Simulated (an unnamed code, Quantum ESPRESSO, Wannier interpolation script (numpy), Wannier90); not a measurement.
# free-standing square Re monolayer, spacing 2.904 A: anomalous Hall and Nernst conductivities from Wannier functions, part 3 of 3

How large a transverse current does the Berry curvature of free-standing square Re monolayer, spacing 2.904 A drive, and how does it follow the filling?

Quantum ESPRESSO and Wannier90; PBE, plane waves, spinors with spin–orbit coupling; Wannier interpolation.

So far. Step 2 (The state with spin–orbit coupling): The run ends ferromagnetic, in the typed pattern.

**9. Berry-phase sums**

Level of this step: Wannier interpolation of PBE plane-wave DFT on spinors with spin-orbit coupling, PseudoDojo norm-conserving fully relativistic potentials; rigid bands, intrinsic parts; majority spin along the axis (Wannier interpolation script (numpy)).

Now the model is summed over the zone. Several meshes show the convergence; the finer ones use the symmetry of the state to skip equivalent points.

A script takes Wannier90's subspace and gauge as they are, with no iterations of its own, and reads the exact spin matrices. Pairs of states closer than 0.02 eV are damped in the spin and orbital sums (the key broadening serves the optics alone). Meshes are rounded to multiples of the Wannier mesh, and the results are averaged over the point group, which imposes its zeros and equalities. The key l_leaves_out drops the listed p shells from the orbital operator. The cell holds 14.0 Å along the normal, vacuum included. Logs give S/cm of that cell; tables and results give the sheet's conductance, and components with a current or field along the normal have no meaning. The axis is that of the majority spin, which the programs print as a positive magnetization.

File berry.in:

```
seed = w
model = wannier90
reduce_mesh = true
fermi_energy = -1.26661
temperature = 300
threads = 2
electrons = 7
moments = -0.000 -0.000 0.972
meshes = 55 55 1  120 120 1  180 180 1
outer_window = -7.03 25.54
frozen_window = -7.03 1.73
l_leaves_out = 2  # p shells of the metals
broadening = 0.2
plane = -0.5 -0.5 -0.0  1 0 0  0 1 0
plane_points = 61
node_window = 0.2
node_mesh = 14
```

Command:

```console
$ python berry.py berry.in
```

Log:

```text
Wannier interpolation of Berry-phase quantities

 bands 81, functions 18, k-points 25 (5 5 1), neighbours 6
 states in the outer window: 72 to 80; frozen: 11 to 14
 subspace: Omega_I = 20.0032 A^2 [...]; least singular value of the projections 1.24e-01; [...]; share on the trial orbitals 0.9824
 total spread 32.5871 A^2
   n      centre (A)                     spread (A^2)
   1    0.0000    0.0000    7.0000     2.2046
   2    0.0000    0.0000    7.0000     2.2271
   3    0.0000    0.0000    7.0000     3.1152
   4    0.0000    0.0000    7.0000     2.7548
   5    0.0000    0.0000    7.0000     2.6971
   6    0.0000    0.0000    7.0000     2.7539
[...]
sums are averaged over 16 operations of the point group (8 with time reversal)
 Fermi level of the model for 7 electrons at 300 K: -1.3682 eV (-102 meV from the typed one)
 model ready after 1 s

 anomalous Hall conductivity at the Fermi level (S/cm)
   mesh            T = 0: yz          zx          xy    |  T: yz          zx          xy       seconds   points summed
   55   55    1          0.0         0.0      -695.8  |         0.0         0.0      -685.0       0.7      3025
  120  120    1          0.0         0.0      -694.5  |         0.0         0.0      -685.0       0.6      2275
  180  180    1          0.0         0.0      -691.4  |         0.0         0.0      -684.2       1.1      4750
 mesh 55 55 1: spin Hall z:xy x:yz y:zx     204.2      24.7      60.7; orbital    1068.8    -336.0      52.7; Nernst   0.000   0.000   1.019
 mesh 120 120 1: spin Hall z:xy x:yz y:zx     204.3      24.7      60.7; orbital    1068.9    -336.2      52.7; Nernst   0.000   0.000   1.024
 mesh 180 180 1: spin Hall z:xy x:yz y:zx     204.2      24.7      60.8; orbital    1068.9    -336.2      52.6; Nernst   0.000   0.000   1.027
 largest part removed by the averaging on the shifted mesh 55 55 1 (noise of model and mesh): ahc 0, shc 1, ohc 6

 at the Fermi level, T = 300 K: states below 7.000, density of states 1.417 /eV a cell
 anomalous Nernst conductivity yz zx xy (A/(m K)):     0.000     0.000     1.027
 plasma energies xx yy zz (eV):    3.451    3.451    0.000
 spin moment of the model (muB):    0.000    0.000    1.257
 orbital moment about the atoms (muB):   0.0000   0.0000  -0.0039
 spin Hall conductivity ((hbar/e) S/cm); rows current, columns field
   x         0.0        0.0        0.0
             0.0        0.0       24.7
             0.0      -60.8        0.0
   y         0.0        0.0      -24.7
             0.0        0.0        0.0
            60.8        0.0        0.0
   z         0.0      204.2        0.0
          -204.2        0.0        0.0
             0.0        0.0        0.0
 orbital (atom-centred) Hall conductivity ((hbar/e) S/cm); rows current, columns field
   x         0.0        0.0        0.0
             0.0        0.0     -336.2
             0.0      -52.6        0.0
   y         0.0        0.0      336.2
             0.0        0.0        0.0
            52.6        0.0        0.0
   z         0.0     1068.9        0.0
         -1068.9        0.0        0.0
             0.0        0.0        0.0
[...]
curvature map on 61 x 61 points: largest |Omega| x y z (A^2)        0.0        0.0      125.6

 touching points of neighbouring bands within 0.2 eV: 7 found (0 s; the search isn't exhaustive)
    k (fractional)              lower band  E-EF (eV)  Chern number
   0.1567  -0.1270   0.0000        7       0.070 line or unresolved
  -0.1270   0.1567   0.0000        7       0.070 line or unresolved
   0.1439   0.1491   0.0000        7       0.058 line or unresolved
  -0.1564  -0.1280   0.0000        7       0.069 line or unresolved
  -0.3219   0.2946   0.0000        8       0.127 line or unresolved
   0.2946  -0.3219   0.0000        8       0.127 line or unresolved
  -0.1501  -0.1426   0.0000        7       0.059 line or unresolved

 done after 4 s
```

Run time: 4.2 s. Hardware: 2 threads of Arm Neoverse V2, shared host; peak memory 0.13 GiB; 6.8 s of CPU time.

Counting electrons on the dense mesh moves the Fermi energy by -102 meV from the typed one; the mesh and smearing of the self-consistent run and the miss of the model all enter. All sums of the script use the moved value.

The model follows the run's bands within 1.5 eV of the Fermi energy to 18 meV r.m.s. and 99 meV at worst, inside the 50 and 400 meV that were set as limits.

On the meshes from coarse to fine the Hall conductance at 300 K reads -2.475, -2.475 and -2.472 e²/h. The last step changes it by under 1 %, so at the Fermi energy the sum has settled for this model.

On the meshes from coarse to fine the spin Hall component z:xy at 300 K reads 0.738, 0.738 and 0.738 (hbar/e) e²/h. The last step changes it by under 1 %, so at the Fermi energy the sum has settled for this model.

T = 300 K, mesh [180, 180, 1]. The anomalous Hall conductivity, xy by shift of the Fermi energy, zero at the neutral filling:

shift of the Fermi energy (eV), anomalous Hall conductivity, xy (e²/h) and a bar from the least value:
```
    -1.50       0.07 ####################
    -1.40       0.71 ########################
    -1.30       1.75 ##############################
    -1.20       1.54 #############################
    -1.10      -0.18 ##################
    -1.00      -0.91 ##############
    -0.90      -0.89 ##############
    -0.80      -1.44 ###########
    -0.65      -0.84 ##############
    -0.55      -0.61 ################
    -0.45      -0.20 ##################
    -0.35       0.56 #######################
    -0.25       0.06 ####################
    -0.15      -0.90 ##############
    -0.05      -2.16 #######
     0.00      -2.47 #####
     0.05      -2.67 ###
     0.15      -2.75 ###
     0.25      -2.71 ###
     0.35      -2.39 #####
     0.45      -1.80 #########
     0.55      -0.99 ##############
     0.65      -0.94 ##############
     0.80      -3.24 
     0.90      -1.86 ########
     1.00      -1.20 ############
     1.10      -0.65 ################
     1.20      -0.33 ##################
     1.30      -0.19 ##################
     1.40      -0.32 ##################
     1.50       1.04 ##########################
```

T = 300 K, mesh [180, 180, 1]. The anomalous Nernst conductivity, xy by shift of the Fermi energy, zero at the neutral filling:

| shift of the Fermi energy (eV) | anomalous Nernst conductivity, xy (nA/K) |
| --- | --- |
| -1.50 | 0.19 |
| -1.40 | -2.99 |
| -1.30 | -1.19 |
| -1.20 | 1.94 |
| -1.10 | 6.11 |
| -1.00 | -0.511 |
| -0.90 | 0.979 |
| -0.80 | 0.853 |
| -0.65 | -1.53 |
| -0.55 | 0.004 |
| -0.45 | -2.81 |
| -0.35 | -0.279 |
| -0.25 | 2.20 |
| -0.15 | 3.67 |
| -0.05 | 2.39 |
| 0.00 | 1.44 |
| 0.05 | 0.903 |
| 0.15 | -0.134 |
| 0.25 | -0.413 |
| 0.35 | -1.18 |
| 0.45 | -2.50 |
| 0.55 | -1.43 |
| 0.65 | 2.85 |
| 0.80 | -2.98 |
| 0.90 | -2.87 |
| 1.00 | -1.44 |
| 1.10 | -1.33 |
| 1.20 | -0.658 |
| 1.30 | 0.162 |
| 1.40 | -1.79 |
| 1.50 | -2.15 |

Bands and moments of 0 K. The anomalous Nernst conductivity, xy by T:

| T (K) | anomalous Nernst conductivity, xy (nA/K) |
| --- | --- |
| 50 | 0.141 |
| 100 | 0.339 |
| 150 | 0.577 |
| 200 | 0.843 |
| 300 | 1.44 |
| 400 | 2.06 |
| 500 | 2.66 |

T = 300 K, mesh [180, 180, 1]. Table of spin Hall conductivity, z:xy by shift of the Fermi energy, zero at the neutral filling:

| shift of the Fermi energy (eV) | spin Hall conductivity, z:xy ((hbar/e) e²/h) |
| --- | --- |
| -1.50 | -1.82 |
| -1.40 | -1.91 |
| -1.30 | -2.36 |
| -1.20 | -2.22 |
| -1.10 | -1.29 |
| -1.00 | -0.59 |
| -0.90 | -0.203 |
| -0.80 | 0.306 |
| -0.65 | 0.155 |
| -0.55 | 0.37 |
| -0.45 | 0.694 |
| -0.35 | 0.858 |
| -0.25 | 0.755 |
| -0.15 | 0.68 |
| -0.05 | 0.663 |
| 0.00 | 0.738 |
| 0.05 | 0.849 |
| 0.15 | 1.16 |
| 0.25 | 1.81 |
| 0.35 | 1.85 |
| 0.45 | 1.76 |
| 0.55 | 1.50 |
| 0.65 | 1.09 |
| 0.80 | -0.293 |
| 0.90 | 0.173 |
| 1.00 | 0.458 |
| 1.10 | 0.488 |
| 1.20 | 0.485 |
| 1.30 | 0.515 |
| 1.40 | 0.425 |
| 1.50 | 0.827 |

The orbital current is built from atom-centred L of d and f shells and p of p-block atoms; its size, and at times its sign, hang on that choice and on the model.

T = 300 K, mesh [180, 180, 1]. Table of orbital Hall conductivity, z:xy by shift of the Fermi energy, zero at the neutral filling:

| shift of the Fermi energy (eV) | orbital Hall conductivity, z:xy ((hbar/e) e²/h) |
| --- | --- |
| -1.50 | 2.67 |
| -1.40 | 2.59 |
| -1.35 | 2.69 |
| -1.25 | 3.29 |
| -1.20 | 3.53 |
| -1.10 | 3.51 |
| -1.00 | 3.01 |
| -0.95 | 2.85 |
| -0.85 | 2.70 |
| -0.75 | 2.65 |
| -0.70 | 2.67 |
| -0.60 | 2.91 |
| -0.55 | 3.06 |
| -0.45 | 3.46 |
| -0.35 | 3.84 |
| -0.30 | 3.89 |
| -0.20 | 3.88 |
| -0.10 | 3.82 |
| -0.05 | 3.83 |
| 0.00 | 3.86 |
| 0.05 | 3.89 |
| 0.10 | 3.93 |
| 0.20 | 3.65 |
| 0.30 | 3.33 |
| 0.35 | 3.46 |
| 0.45 | 3.63 |
| 0.55 | 3.54 |
| 0.60 | 3.43 |
| 0.70 | 2.78 |
| 0.75 | 2.25 |
| 0.85 | 1.95 |
| 0.95 | 1.07 |
| 1.00 | 0.8 |
| 1.10 | 0.555 |
| 1.20 | 0.69 |
| 1.25 | 0.871 |
| 1.35 | 1.45 |
| 1.40 | 1.63 |
| 1.50 | 1.07 |

Sign(Ω) log10(1 + |Ω|/Å²), Ω along z of the filled states over k along [1.0, 0.0, 0.0] and k along [0.0, 1.0, 0.0].

Ten even steps from '_' (-0.24) to '@' (1.55), each cell a mean:
```
..........++++::....______--::::--______....::++++..........
..........++**::::..______--::::--______..::::**++..........
........::++**::::......__==****==__......::::**++::........
::::::::==%%##----::::..::--====--::..::::----##%%==::::::::
******##%%@@##++++==::................::==++++##@@%%##******
::::::::--==++++====::................::====++++==--::::::::
......::::==++==--==--------::::--------==--==++==::::......
______....::::::--==++++++++++++++++++++==--::::::....______
________..::....::==**####********####**==::....::..________
::::__..::::....::==**##**++====++**##**==::....::::..__::::
::::::##++::....::--++**++==----==++**++--::....::++##::::::
::::::##++::....::--++**++==----==++**++--::....::++##::::::
::::__..::::....::==**##**++====++**##**==::....::::..__::::
________..::....::==**####********####**==::....::..________
______....::::::--==++++++++++++++++++++==--::::::....______
......::::==++==--==--------::::--------==--==++==::::......
::::::::--==++++====::................::====++++==--::::::::
******##%%@@##++++==::................::==++++##@@%%##******
::::::::==%%##----::::..::--====--::..::::----##%%==::::::::
........::++**::::......__==****==__......::::**++::........
..........++**::::..______--::::--______..::::**++..........
..........++++::....______--::::--______....::++++..........
```
Columns: k along [1.0, 0.0, 0.0] from -0.5 to 0.5; rows upwards: k along [0.0, 1.0, 0.0] from -0.5 to 0.5.

**10. Size in conductance quanta**

The log gives -684.2 S/cm for a cell 14.00 Å high. A sheet's conductance is that value times the height: -684.2 S/cm × 14.00×10⁻⁸ cm = -9.579×10⁻⁵ S. One quantum is e²/h = 3.874×10⁻⁵ S, so the sheet carries -2.472 e²/h, whatever the vacuum.

**11. Summary of results**

```
state                                                     : ferromagnetic
anomalous Hall conductivity at 300 K, σ_xy                : -2.472 e²/h
anomalous Nernst conductivity at 300 K, α_xy              : 1.44 nA/K
spin Hall conductivity z:xy (spin:current,field) at 300 K : 0.738 (hbar/e) e²/h
Wannier functions                                         : 18, miss along the path 18 meV r.m.s. near the Fermi energy
```

In words: At 300 K the intrinsic Hall conductivity of the sheet is -2.47 e²/h. The spin Hall conductivity z:xy is 0.738 (hbar/e) e²/h. Within ±1.0 eV this spin Hall component is largest in size, about 1.9, with the Fermi energy shifted by 0.30 eV, and it changes sign in that range; away from zero shift the mesh wasn't checked. A shift of the Fermi energy by ±0.1 eV moves the largest component between -2.78 and -1.61 e²/h, so doping, disorder or another functional can change it much. The curvature on the map reaches about 126 Å². In the results only the spin Hall component with the spin along the moments is given; where spin–orbit splittings are small, it also hangs on the damping of close pairs (0.02 eV here). Only the intrinsic part is computed; wherever there are carriers, scattering adds side-jump and skew parts of either sign. The typed magnetic state was kept; it was not shown to be the lowest, and a real sample may order otherwise. The atoms were not relaxed.

[Logs and program files are shortened in this print: banners, set-up blocks, solver, clock and traceback lines can be left out without a mark of their own.]

[Logs are printed without paths, hosts, clocks, repeated set-up lines and the standing remarks that a program may print on its own settings, such as how far it seeks lower states.]

[Hosts, paths, dates, database ids (printed as entryN), source tags and the programs' standing remarks are cut or masked in the printed files.]

[Where a cell is said to come from a database of computed structures, the database is the Materials Project.]

[Lattice constants of own cells that a recipe calls measured were typed without a cited source.]

[This study's Quantum ESPRESSO runs used version 7.5.]
